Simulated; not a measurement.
**Scatterers in a linear Li chain**

Which defect blocks the current most, and in which spin?

Calculated with an electronic-structure code; DFT PBE, plane waves, PAW; relaxation of a chain's period, in the first sound run; inputs show where later runs differ.

### Step 1. Set-up

The cell holds 1 atom: 1 Li. Its edges and angles: a = 7.500 Å, b = 7.500 Å, c = 2.381 Å, α = 90.0°, β = 90.0°, γ = 90.0°. Vacuum lies along a and b. The structure's axis is c.

### Step 2. Relaxation of atoms and period

Band widths follow the bond lengths, so the chain is relaxed first. The atoms and the third cell vector are free; the box across stays fixed as vacuum. Moments are seeded so that a magnetic state can form if it lies lower. A Fermi-Dirac smearing is set since the result may be a metal. The pressure printed is a third of the stress's trace over the whole box, vacuum included; only the stress along the axis is relaxed.

input.yaml reads:

```yaml
crystal:
  lattice:
    - [7.5, 0.0, 0.0]
    - [0.0, 7.5, 0.0]
    - [0.0, 0.0, 2.3808]
  atoms:
    - { symbol: Li, position: [0.5, 0.5, 0.0], spin: 0.5 }
magnetization:
  spin_polarized: true
kpoints:
  mp_grid: { grid: [1, 1, 34] }
scf:
  occupations: { method: fermi_dirac, width: 0.05 }
hamiltonian:
  xc: pbe
relax:
  cell: { fix: [a, b, alpha, beta, gamma] }
  max_steps: 60
```

On the command line:

```bash
> dft run input.yaml --threads 4 --pin off --max-ram 8192MiB --backend cpu --events-out ev --progress --plain --runs-dir out
```

Numbers of over 12 decimals in the logs are rounded to 6 here.

What it wrote:

```text
Engine: dft, aarch64-unknown-linux-gnu
Pseudopotentials: kind: paw
Pseudopotential: Li, paw, valence charge 3, recommended cutoff 420 eV (normal), Li.paw
Functional definition: PBE
  parameter kappa = 0.804
  parameter beta = 0.066725
  exchange = pbe_x(kappa = kappa, mu = beta*pi^2/3)
  correlation = pbe_c(beta = beta)
Crystal: 1 atoms, lattice volume = 133.920 Å³
Basis set: ecut = 420 eV, 2599 PW (Γ), exchange–correlation on 108×108×32 points (8 copies of the dense FFT grid, shifted against one another)
Bands: 6, of which v1, the nominal top of the filled ones, is band 2 counted from 1 (1 counted from 0)
Symmetry: 16 space group operations
Space group: P4/mmm (ITA 123), of the structure as read, at distance tolerance 5.1e-5 Å
Magnetic group: BNS 123.339 (UNI 999), of the structure as read, at distance tolerance 5.1e-5 Å
k-points: 18 of 34
Non-local potential: Li, projectors of the file, l = 0: 3, l = 1: 2, l = 2: 1
PAW form: soft (Blöchl's): semilocal exchange-correlation on the pseudo side does not see the compensation charge
PAW one-centre angular grid: Li, 110 points (default); XC on 64 Gauss nodes
Initial density: superposition of atomic densities (neutral atoms: chi_scale 0, normalization atom)
Starting moments: Σ|m| = 0.5 μB on 1 of 1 site
Initial wavefunctions: pseudopotential atomic-orbital guess
Functional: x = pbe(κ = 0.804, μ = 0.219515), c = pbe(β = 0.066725)
iter 1 solved again at ethr=1.64e-3 eV; its pass at ethr=3.10e-3 eV (dr2=4.91e-2 eV) is discarded
SCF iter   1: F=—  HF=-203.292667 eV  |F-HF|=—  |Δ(HF+E_count)|=         —  Δρ=1.91e-2 (↑1.89e-2 ↓1.91e-2)  dr2=4.96e-2  dr2_m=4.38e-1  M=0.089 μB ∫|m|=0.090 μB  β_m=0.30  ethr=1.64e-3  ⟨swp⟩=1.0  Hψ=2287  notcnv=0
preconditioner: auto → LDOS  [metal: Δε(μ)=0.102 eV  Ē_g=4.738 eV  σ=0.050 eV  W_gap=0.47  n_scr=8 (ndim 8)  ℏωp=3.2 eV  f_vac=0.288  D(μ)=0.53/eV (n_scr^D=4)]
spin=Collinear: LDOS preconditioning applied to the charge; magnetization (m = ρ↑ − ρ↓) channel mixes plain (no charge-response kernel on spin).
SCF iter   2: F=—  HF=-203.390845 eV  |F-HF|=—  |Δ(HF+E_count)|=   9.82e-2  Δρ=1.36e-2 (↑1.33e-2 ↓1.36e-2)  dr2=3.29e-2  dr2_m=2.19e-1  M=0.072 μB ∫|m|=0.073 μB  β_m=0.30  ethr=1.64e-3  ⟨swp⟩=1.6  Hψ=242  notcnv=0
SCF iter   3: F=—  HF=-203.435291 eV  |F-HF|=—  |Δ(HF+E_count)|=   4.44e-2  Δρ=9.50e-3 (↑9.47e-3 ↓9.50e-3)  dr2=6.12e-4  dr2_m=1.10e-1  M=0.055 μB ∫|m|=0.056 μB  β_m=0.30  ethr=1.10e-3  ⟨swp⟩=2.6  Hψ=400  notcnv=0
SCF iter   4: F=—  HF=-203.462635 eV  |F-HF|=—  |Δ(HF+E_count)|=   2.73e-2  Δρ=6.75e-3 (↑6.71e-3 ↓6.75e-3)  dr2=3.45e-4  dr2_m=5.54e-2  M=0.043 μB ∫|m|=0.044 μB  β_m=0.30  ethr=2.04e-5  ⟨swp⟩=2.0  Hψ=422  notcnv=0
SCF iter   5: F=—  HF=-203.478002 eV  |F-HF|=—  |Δ(HF+E_count)|=   1.54e-2  Δρ=4.78e-3 (↑4.76e-3 ↓4.78e-3)  dr2=5.74e-6  dr2_m=2.79e-2  M=0.032 μB ∫|m|=0.033 μB  β_m=0.30  ethr=1.15e-5  ⟨swp⟩=2.0  Hψ=432  notcnv=0
SCF iter   6: F=—  HF=-203.485010 eV  |F-HF|=—  |Δ(HF+E_count)|=   7.01e-3  Δρ=3.39e-3 (↑3.38e-3 ↓3.39e-3)  dr2=2.45e-6  dr2_m=1.41e-2  M=0.025 μB ∫|m|=0.026 μB  β_m=0.30  ethr=1.91e-7  ⟨swp⟩=2.0  Hψ=274  notcnv=0
SCF iter   7: F=—  HF=-203.488688 eV  |F-HF|=—  |Δ(HF+E_count)|=   3.68e-3  Δρ=2.41e-3 (↑2.41e-3 ↓2.41e-3)  dr2=3.24e-7  dr2_m=7.11e-3  M=0.019 μB ∫|m|=0.020 μB  β_m=0.30  ethr=8.16e-8  ⟨swp⟩=2.0  Hψ=383  notcnv=0
Mixer restart at iter 7: flushing history
spin-set hold released at iteration 7 (site moments contracting): the magnetisation degrees of freedom join the quasi-Newton model from the next iteration; the mixer history was flushed
SCF iter   8: F=—  HF=-203.490617 eV  |F-HF|=—  |Δ(HF+E_count)|=   1.93e-3  Δρ=1.71e-3 (↑1.71e-3 ↓1.71e-3)  dr2=1.23e-7  dr2_m=3.60e-3  M=0.015 μB ∫|m|=0.016 μB  β_m=0.65  ethr=1.08e-8  ⟨swp⟩=2.1  Hψ=276  notcnv=0
SCF iter   9: F=—  HF=-203.492852 eV  |F-HF|=—  |Δ(HF+E_count)|=   2.24e-3  Δρ=6.05e-5 (↑6.05e-5 ↓5.97e-5)  dr2=6.62e-9  dr2_m=4.43e-6  M=0.003 μB ∫|m|=0.004 μB  β_m=0.82  ethr=4.11e-9  ⟨swp⟩=3.0  Hψ=331  notcnv=0
SCF iter  10: F=—  HF=-203.492895 eV  |F-HF|=—  |Δ(HF+E_count)|=   4.27e-5  Δρ=2.87e-5 (↑2.87e-5 ↓2.80e-5)  dr2=4.14e-9  dr2_m=9.87e-7  M=0.002 μB ∫|m|=0.002 μB  β_m=0.91  ethr=2.21e-10  ⟨swp⟩=4.5  Hψ=512  notcnv=0
SCF iter  11: F=—  HF=-203.492904 eV  |F-HF|=—  |Δ(HF+E_count)|=   8.69e-6  Δρ=4.21e-6 (↑4.21e-6 ↓4.15e-6)  dr2=6.97e-11  dr2_m=2.14e-8  M=0.000 μB ∫|m|=0.000 μB  β_m=0.96  ethr=1.38e-10  ⟨swp⟩=4.2  Hψ=486  notcnv=0
SCF iter  12: F=—  HF=-203.492904 eV  |F-HF|=—  |Δ(HF+E_count)|=   1.93e-7  Δρ=1.18e-7 (↑1.18e-7 ↓1.14e-7)  dr2=9.73e-13  dr2_m=1.60e-11  M=-0.000 μB ∫|m|=0.000 μB  β_m=0.98  ethr=2.32e-12  ⟨swp⟩=3.5  Hψ=455  notcnv=0
SCF iter  13: F=-203.492904 eV  HF=-203.492904 eV  |F-HF|=8.87e-12  |Δ(HF+E_count)|=  3.21e-10  Δρ=2.02e-8 (↑2.02e-8 ↓2.01e-8)  dr2=2.59e-13  dr2_m=4.74e-13  M=-0.000 μB ∫|m|=0.000 μB  ethr=1.00e-12  ⟨swp⟩=2.1  Hψ=380  notcnv=0
WARN: the starting moments were not kept: the SCF closed with an absolute magnetisation of 8.6e-7 μB, where they sum to 0.5 μB in size (1 site). That is at most 0.1 of that sum. Measured as dr2_m measures the in/out step, that magnetisation stands 6.0e-14 eV from none, at or under the dr2_threshold of 1.0e-7 eV: it is no larger than a step whose dr2_m would equal this threshold. The system may hold no moment; this SC [...]
SCF 1 converged in 13 iterations: F = -203.492904 eV  dr2 = 2.59e-13
  greatest PAW one-centre occupation: 1.000 electrons in one spin orbital (limit 2), on the Li atom at site 0 (counted from 0), in its partial waves of l = 0
relax step   1: F+E_penalty+E_count = -203.49290404 eV  Δ(F+E_penalty+E_count) = +0.000e0 eV  max|allowed force component| = 0.000e0 eV/Å  Δτ_max = 0.0000 Å  P = +0.635 GPa  Ω = 133.920 Å³  fix = [a, b, alpha, beta, gamma]  reactions: a -0.333, b -0.333 GPa  (13 SCF iters, dr2 threshold 1.00e-7 eV, accepted)
Crystal: 1 atoms, lattice volume = 140.449 Å³
Basis set: ecut = 420 eV, 2745 PW (Γ), exchange–correlation on 108×108×32 points (8 copies of the dense FFT grid, shifted against one another)
Initial density: handed on by an earlier stage of this run
Starting moments: Σ|m| = 0.5 μB on 1 of 1 site; this step starts from the density that it was given
Initial wavefunctions: those handed on with the density
iter 1 solved again at ethr=1.34e-5 eV; its pass at ethr=3.10e-3 eV (dr2=4.02e-4 eV) is discarded
SCF iter   1: F=—  HF=-203.580473 eV  |F-HF|=—  |Δ(HF+E_count)|=         —  Δρ=8.17e-4 (↑7.93e-4 ↓8.17e-4)  dr2=4.02e-4  dr2_m=8.09e-4  M=-0.005 μB ∫|m|=0.006 μB  β_m=0.30  ethr=1.34e-5  ⟨swp⟩=1.1  Hψ=2230  notcnv=0
[...]
relax step   8: F+E_penalty+E_count = -203.72459523 eV  Δ(F+E_penalty+E_count) = -2.506e-5 eV  max|allowed force component| = 0.000e0 eV/Å  Δτ_max = 0.0000 Å  P = -0.207 GPa  Ω = 169.392 Å³  energy of the carried Pulay correction = -2.010e-5 eV  fix = [a, b, alpha, beta, gamma]  reactions: a -0.310, b -0.310 GPa  (7 SCF iters, accepted)
Basis set: ecut = 420 eV, 3323 PW (Γ), exchange–correlation on 108×108×48 points (8 copies of the dense FFT grid, shifted against one another)
Initial wavefunctions: pseudopotential atomic-orbital guess (no wavefunctions were taken with the density)
iter 1 solved again at ethr=1.13e-6 eV; its pass at ethr=3.10e-3 eV (dr2=3.39e-5 eV) is discarded
SCF iter   1: F=—  HF=-203.721513 eV  |F-HF|=—  |Δ(HF+E_count)|=         —  Δρ=1.36e-4 (↑1.36e-4 ↓1.36e-4)  dr2=2.62e-5  dr2_m=1.58e-13  M=-0.000 μB ∫|m|=0.000 μB  β_m=0.30  ethr=1.13e-6  ⟨swp⟩=2.7  Hψ=2404  notcnv=0
preconditioner: auto → none  [insulator: Δε(μ)=0.171 eV  Ē_g=3.901 eV  σ=0.050 eV  W_gap=0.69  n_scr=8 (ndim 8)  ℏωp=2.9 eV  f_vac=0.292  D(μ)=0.64/eV (n_scr^D=0)  ε∞_Penn≈1.5]
SCF iter   2: F=—  HF=-203.723460 eV  |F-HF|=—  |Δ(HF+E_count)|=   1.95e-3  Δρ=9.48e-5 (↑9.48e-5 ↓9.48e-5)  dr2=3.46e-6  dr2_m=1.18e-13  M=-0.000 μB ∫|m|=0.000 μB  β_m=0.38  ethr=8.73e-7  ⟨swp⟩=1.9  Hψ=320  notcnv=0
SCF iter   3: F=—  HF=-203.725370 eV  |F-HF|=—  |Δ(HF+E_count)|=   1.91e-3  Δρ=4.72e-5 (↑4.72e-5 ↓4.72e-5)  dr2=2.67e-6  dr2_m=7.16e-14  M=-0.000 μB ∫|m|=0.000 μB  β_m=0.69  ethr=1.15e-7  ⟨swp⟩=3.0  Hψ=406  notcnv=0
SCF iter   4: F=—  HF=-203.726276 eV  |F-HF|=—  |Δ(HF+E_count)|=   9.06e-4  Δρ=1.53e-5 (↑1.53e-5 ↓1.53e-5)  dr2=7.56e-7  dr2_m=2.44e-14  M=-0.000 μB ∫|m|=0.000 μB  β_m=0.82  ethr=8.91e-8  ⟨swp⟩=2.9  Hψ=388  notcnv=0
SCF iter   5: F=—  HF=-203.726429 eV  |F-HF|=—  |Δ(HF+E_count)|=   1.53e-4  Δρ=2.51e-6 (↑2.51e-6 ↓2.51e-6)  dr2=1.16e-8  dr2_m=3.47e-15  M=-0.000 μB ∫|m|=0.000 μB  β_m=0.91  ethr=2.52e-8  ⟨swp⟩=2.1  Hψ=332  notcnv=0
SCF iter   6: F=—  HF=-203.726435 eV  |F-HF|=—  |Δ(HF+E_count)|=   5.31e-6  Δρ=3.35e-7 (↑3.35e-7 ↓3.35e-7)  dr2=1.35e-9  dr2_m=1.03e-15  M=-0.000 μB ∫|m|=0.000 μB  β_m=0.95  ethr=3.87e-10  ⟨swp⟩=2.7  Hψ=276  notcnv=0
SCF iter   7: F=—  HF=-203.726435 eV  |F-HF|=—  |Δ(HF+E_count)|=   9.18e-8  Δρ=3.96e-8 (↑3.93e-8 ↓3.96e-8)  dr2=3.60e-11  dr2_m=1.38e-16  M=-0.000 μB ∫|m|=0.000 μB  β_m=0.95  ethr=4.51e-11  ⟨swp⟩=2.2  Hψ=260  notcnv=0
SCF iter   8: F=—  HF=-203.726506 eV  |F-HF|=—  |Δ(HF+E_count)|=   7.08e-5  Δρ=4.76e-7 (↑4.76e-7 ↓4.76e-7)  dr2=4.14e-9  dr2_m=4.30e-17  M=-0.000 μB ∫|m|=0.000 μB  β_m=0.95  ethr=1.00e-12  ⟨swp⟩=6.7  Hψ=624  notcnv=0
SCF iter   9: F=—  HF=-203.726506 eV  |F-HF|=—  |Δ(HF+E_count)|=  7.42e-11  Δρ=4.75e-7 (↑4.75e-7 ↓4.75e-7)  dr2=4.12e-9  dr2_m=3.95e-17  M=-0.000 μB ∫|m|=0.000 μB  β_m=0.76  ethr=1.20e-12  ⟨swp⟩=1.5  Hψ=234  notcnv=0
SCF iter  10: F=—  HF=-203.726506 eV  |F-HF|=—  |Δ(HF+E_count)|=   3.84e-9  Δρ=4.80e-7 (↑4.80e-7 ↓4.80e-7)  dr2=4.08e-9  dr2_m=1.38e-17  M=-0.000 μB ∫|m|=0.000 μB  β_m=0.88  ethr=1.20e-12  ⟨swp⟩=1.6  Hψ=236  notcnv=0
SCF iter  11: F=—  HF=-203.726506 eV  |F-HF|=—  |Δ(HF+E_count)|=   1.24e-8  Δρ=5.03e-7 (↑5.03e-7 ↓5.03e-7)  dr2=4.33e-9  dr2_m=7.78e-19  M=0.000 μB ∫|m|=0.000 μB  β_m=0.58  ethr=1.20e-12  ⟨swp⟩=1.7  Hψ=240  notcnv=0
SCF iter  12: F=—  HF=-203.726506 eV  |F-HF|=—  |Δ(HF+E_count)|=   2.29e-8  Δρ=4.56e-7 (↑4.56e-7 ↓4.56e-7)  dr2=3.66e-9  dr2_m=2.77e-17  M=-0.000 μB ∫|m|=0.000 μB  β_m=0.49  ethr=1.20e-12  ⟨swp⟩=1.7  Hψ=240  notcnv=0
SCF iter  13: F=—  HF=-203.726506 eV  |F-HF|=—  |Δ(HF+E_count)|=   3.93e-8  Δρ=3.55e-7 (↑3.55e-7 ↓3.55e-7)  dr2=2.23e-9  dr2_m=1.87e-16  M=-0.000 μB ∫|m|=0.000 μB  β_m=0.40  ethr=1.20e-12  ⟨swp⟩=2.7  Hψ=278  notcnv=0
SCF iter  14: F=—  HF=-203.726506 eV  |F-HF|=—  |Δ(HF+E_count)|=   5.74e-8  Δρ=3.41e-8 (↑3.33e-8 ↓3.41e-8)  dr2=1.46e-11  dr2_m=1.18e-15  M=-0.000 μB ∫|m|=0.000 μB  β_m=0.70  ethr=1.20e-12  ⟨swp⟩=2.6  Hψ=298  notcnv=0
SCF iter  15: F=-203.726506 eV  HF=-203.726506 eV  |F-HF|=9.38e-12  |Δ(HF+E_count)|=  3.67e-10  Δρ=8.78e-9 (↑8.77e-9 ↓8.78e-9)  dr2=4.52e-13  dr2_m=5.52e-16  M=-0.000 μB ∫|m|=0.000 μB  ethr=1.00e-12  ⟨swp⟩=4.2  Hψ=504  notcnv=0
the starting moments were not kept: the SCF closed with an absolute magnetisation of 8.3e-8 μB, where they sum to 0.5 μB in size (1 site). That is at most 0.1 of that sum. Measured as dr2_m measures the in/out step, that magnetisation stands 5.5e-16 eV from none, at or under the dr2_threshold of 1.0e-11 eV: it is no larger than a step whose dr2_m would equal this threshold.
SCF 9 converged in 15 iterations: F = -203.726506 eV  dr2 = 4.52e-13
relax step   9: F+E_penalty+E_count = -203.72650565 eV  Δ(F+E_penalty+E_count) = -1.910e-3 eV  max|allowed force component| = 0.000e0 eV/Å  Δτ_max = 0.0000 Å  P = -0.192 GPa  Ω = 169.392 Å³  fix = [a, b, alpha, beta, gamma]  reactions: a -0.307, b -0.307 GPa  stress off target by 3.83e-2 GPa on what of the cell is left free  SCF on the basis re-selected at this cell (its energy is not comparable with the rows above)  (15 SCF iters)
basis re-selected at this cell: Δ(F+E_penalty+E_count) = -1.910e-3 eV, ΔP = +0.015 GPa vs the last step (what re-selecting the basis moved, of the pressure what is left beyond the Pulay correction that the steps carried, after the strain that the cell walked since its last selection, with what the two solves' SCF thresholds leave and, on support functions, any second-order correction that the steps lacked; it is no measure of the basis error at this ecutwfc). The dense FFT grid was sized anew with the basis: this SCF ran on 54×54×24 points, the steps before it on 54×54×16, so part of this shift can come from that change (see relax.cell in the input reference). [rest of the remark cut]
SCF converged after 15 iterations
Magnetization: -0.0000 μB (1.5000 up, 1.5000 down)
Absolute magnetization: 0.0000 μB (∫|ρ↑−ρ↓|, with the PAW one-centre terms)
Spin contamination: 0.0000 ħ² per cell (⟨S²⟩ above its minimum at these occupations)
Per-site moments (μB) at R_I (Å): [(-2.885813577095269e-8, 1.242209)]
Free energy (F): -203.726506 eV
Harris-Foulkes:  -203.726506 eV  (|F-HF|=9.38e-12)
Internal energy: -203.720980 eV  (E = F + TS)
E sigma→0 (E₀):  -203.723743 eV
Entropy (-TS):   -0.005525 eV (-5.525 meV/atom)
Fermi energy:    -2.792256 eV
--- Per-component energies (eV) ---
  E_band       = -104.869584
  E_kinetic    = 19.477036
  E_local      = -208.974322  (includes V_loc(G=0)·N_el)
  E_nonlocal   = -33.299719
  E_hartree    = 70.704937
  E_xc         = -8.558177
  E_vxc        = -10.964644  (∫ρ·V_xc dr)
  E_paw        = -20.951907  (= ΣΔE_a)
  E_vpaw       = -12.517820  (= ΣTr[D̂ρ^β])
  E_aug_tail   = 0.000010  (compensation charges beyond the density's cutoff)
  E_ewald      = -22.118839
  E_smearing   = -0.005525  (= −TS)
  E_closure    = -0.000000  (closes the sum)
  Σ components = -203.726506   (vs F -203.726506, Δ=0.00e0)
--- Forces (eV/Å), atoms counted from 1 ---
  atom   1  Li     0.00000000     0.00000000     0.00000000
  max |Σ_I F_I| component: 3.16e-30 eV/Å
--- Stress (GPa, compression-positive) ---
       -0.306693       0.000000       0.000000
        0.000000      -0.306693       0.000000
        0.000000       0.000000       0.038293
  P = ⅓ Tr σ = -0.1917 GPa (-1.917 kbar)
--- Relaxed structure (8 steps of the walk, 8 accepted, 1 SCFs on fresh bases) ---
  F+E_penalty+E_count = -203.72650565 eV   max|allowed force component| = 0.000e0 eV/Å   (the final SCF, on the basis selected at the relaxed cell)
  cell:  # Å, volume = 169.3921 Å³
    - [7.5, 0.0, 0.0]
    - [0.0, 7.5, 0.0]
    - [0.0, 0.0, 3.011415]
  atoms:
    - { symbol: Li, position: [0.5, 0.5, 0.0] }
```

Run time: 7.4 s. Hardware: 4 threads of Arm Neoverse V2, shared host; peak memory 0.36 GiB.

The steps of the relaxation:

| step | energy less that of the first step (eV) | largest force component (eV/Å) | pressure (GPa) | volume (Å³) |
| --- | --- | --- | --- | --- |
| 1 | 0.0000 | 0.0000 | 0.64 | 133.92 |
| 2 | -0.0896 | 0.0000 | 0.40 | 140.45 |
| 3 | -0.1525 | 0.0000 | 0.21 | 146.94 |
| 4 | -0.1946 | 0.0000 | 0.06 | 153.46 |
| 5 | -0.2201 | 0.0000 | -0.07 | 160.16 |
| 6 | -0.2309 | 0.0000 | -0.17 | 166.86 |
| 7 | -0.2317 | 0.0000 | -0.20 | 168.96 |
| 8 | -0.2317 | 0.0000 | -0.21 | 169.39 |
| 9* | -0.2336 | 0.0000 | -0.19 | 169.39 |

Relaxation steps marked * repeat the geometry before them on a plane-wave basis chosen anew for their cell, so energy and pressure can jump there.

| cell as run | before | after | change |
| --- | --- | --- | --- |
| c (Å) | 2.381 | 3.011 | +26.5 % |

The relaxed structure:

```xyz
1
Lattice="7.5000 0.0000 0.0000 0.0000 7.5000 0.0000 0.0000 0.0000 3.0114" Properties=species:S:1:pos:R:3
Li    3.7500    3.7500    0.0000
```

Numbers from this step:

| Quantity | Value |
| --- | --- |
| energy at zero smearing | -203.7237 eV |
| cell length along the wire | 3.011 Å |

The cell's length comes to 3.011 Å with no moment. That is +26 % against the start, more than a small adjustment.

The cell grew by 26.5 % in its periodic edges.

[end of part 1 of 5]

[Logs are printed without paths, hosts, clocks, repeated set-up lines and the standing remarks that a program may print on its own settings, such as how far it seeks lower states.]

[Hosts, paths, dates, database ids (printed as entryN), source tags and the programs' standing remarks are cut or masked in the printed files.]
